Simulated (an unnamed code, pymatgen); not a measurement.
# What cell gives these lines?

Radiation: neutrons of λ = 2.41 Å. One phase. It contains Pb, Sn and Zn.

Simulated with pymatgen: kinematic powder neutron diffraction, constant wavelength, bound coherent scattering lengths of natural elements, Lorentz factor 1/(sin² θ cos θ), nuclear scattering alone; isotropic B of 0.19 Å² (Pb), 0.17 Å² (Sn) and 0.29 Å² (Zn). Listed are lines of intensity 1 or more between 0° and 115°.

```csv
2θ (°),I
32.609,2.8
44.086,7.8
45.737,6.3
51.858,100.0
54.979,1.5
59.755,44.0
62.417,13.7
63.269,2.7
69.753,1.6
77.591,1.7
78.366,11.1
80.736,1.5
85.550,1.6
87.884,1.1
89.575,26.4
91.906,34.4
95.000,16.0
102.016,1.6
105.920,5.2
107.136,8.8
109.591,4.8
112.023,86.4
```

Find the lattice, the cell and the symmetry.

The lines index on tetragonal axes, where 1/d² = (h² + k²)/a² + l²/c². Least squares over the listed lines gives 1/a² = 0.042724 and 1/c² = 0.011556 Å⁻².

| 2θ (°) | 1/d² obs | hkl | 1/d² calc |
| --- | --- | --- | --- |
| 32.609 | 0.05428 | 101 | 0.05428 |
| 44.086 | 0.09700 | 111 | 0.09701 |
| 45.737 | 0.10401 | 003 | 0.10401 |
| 51.858 | 0.13167 | 112 | 0.13167 |
| 54.979 | 0.14673 | 103 | 0.14673 |
| 59.755 | 0.17090 | 200 | 0.17090 |
| 62.417 | 0.18490 | 004 | 0.18490 |
| 63.269 | 0.18946 | 113 | 0.18946 |
| 69.753 | 0.22518 | 211 | 0.22518 |
| 77.591 | 0.27035 | 114 | 0.27035 |
| 78.366 | 0.27491 | 203 | 0.27491 |
| 80.736 | 0.28891 | 005 | 0.28891 |
| 85.550 | 0.31763 | 213 | 0.31763 |
| 87.884 | 0.33163 | 105 | 0.33164 |
| 89.575 | 0.34179 | 220 | 0.34179 |
| 91.906 | 0.35580 | 204 | 0.35580 |
| 95.000 | 0.37436 | 115 | 0.37436 |
| 102.016 | 0.41603 | 006 | 0.41603 |
| 105.920 | 0.43880 | 311 | 0.43880 |
| 107.136 | 0.44581 | 223 | 0.44580 |
| 109.591 | 0.45981 | 205 | 0.45981 |
| 112.023 | 0.47347 | 312 | 0.47347 |

Cell: a = 4.8380 Å, c = 9.3022 Å; volume 217.7 Å³.

In the true structure no condition holds for general hkl: the lattice is primitive. Further conditions: hk0: h+k=2n (conditions on zones mark glide planes, those on rows screw axes). Absences alone leave P4/n and P4/nmm; intensities must choose among them.

The lines alone don't give the cell's content. In the model, 2 formula units of ZnSnPb2 fill the cell, 27.2 Å³ a site, density 9.13 g/cm³.

The structure behind the pattern is ZnSnPb2 in P4/nmm (no. 129, origin choice 1):

```
site  atom    x  y       z
  2c    Pb  1/2  0  0.7211
  2a    Pb    0  0       0
  2c    Sn  1/2  0  0.2930
  2b    Zn    0  0     1/2
```

The structure is made up (other elements in a known structure type) and was relaxed with DFT (PBE) in that symmetry; it need not be stable.

Run times and hardware (ZnSnPb2), all on 4 threads of Intel Xeon Platinum 8581C at 2.30GHz (Emerald Rapids), shared host:

| program | run | level | atoms | k-mesh | cutoff | wall time |
| --- | --- | --- | --- | --- | --- | --- |
| pymatgen | neutron powder pattern | – | – | – | – | 1.1 s |
| unnamed code | cell relaxation | PBE | 8 | 6×6×3 | 420 eV | 34 s |

[Logs are printed without paths, hosts, clocks, repeated set-up lines and the standing remarks that a program may print on its own settings, such as how far it seeks lower states.]

[A formula made up here can match a known compound.]
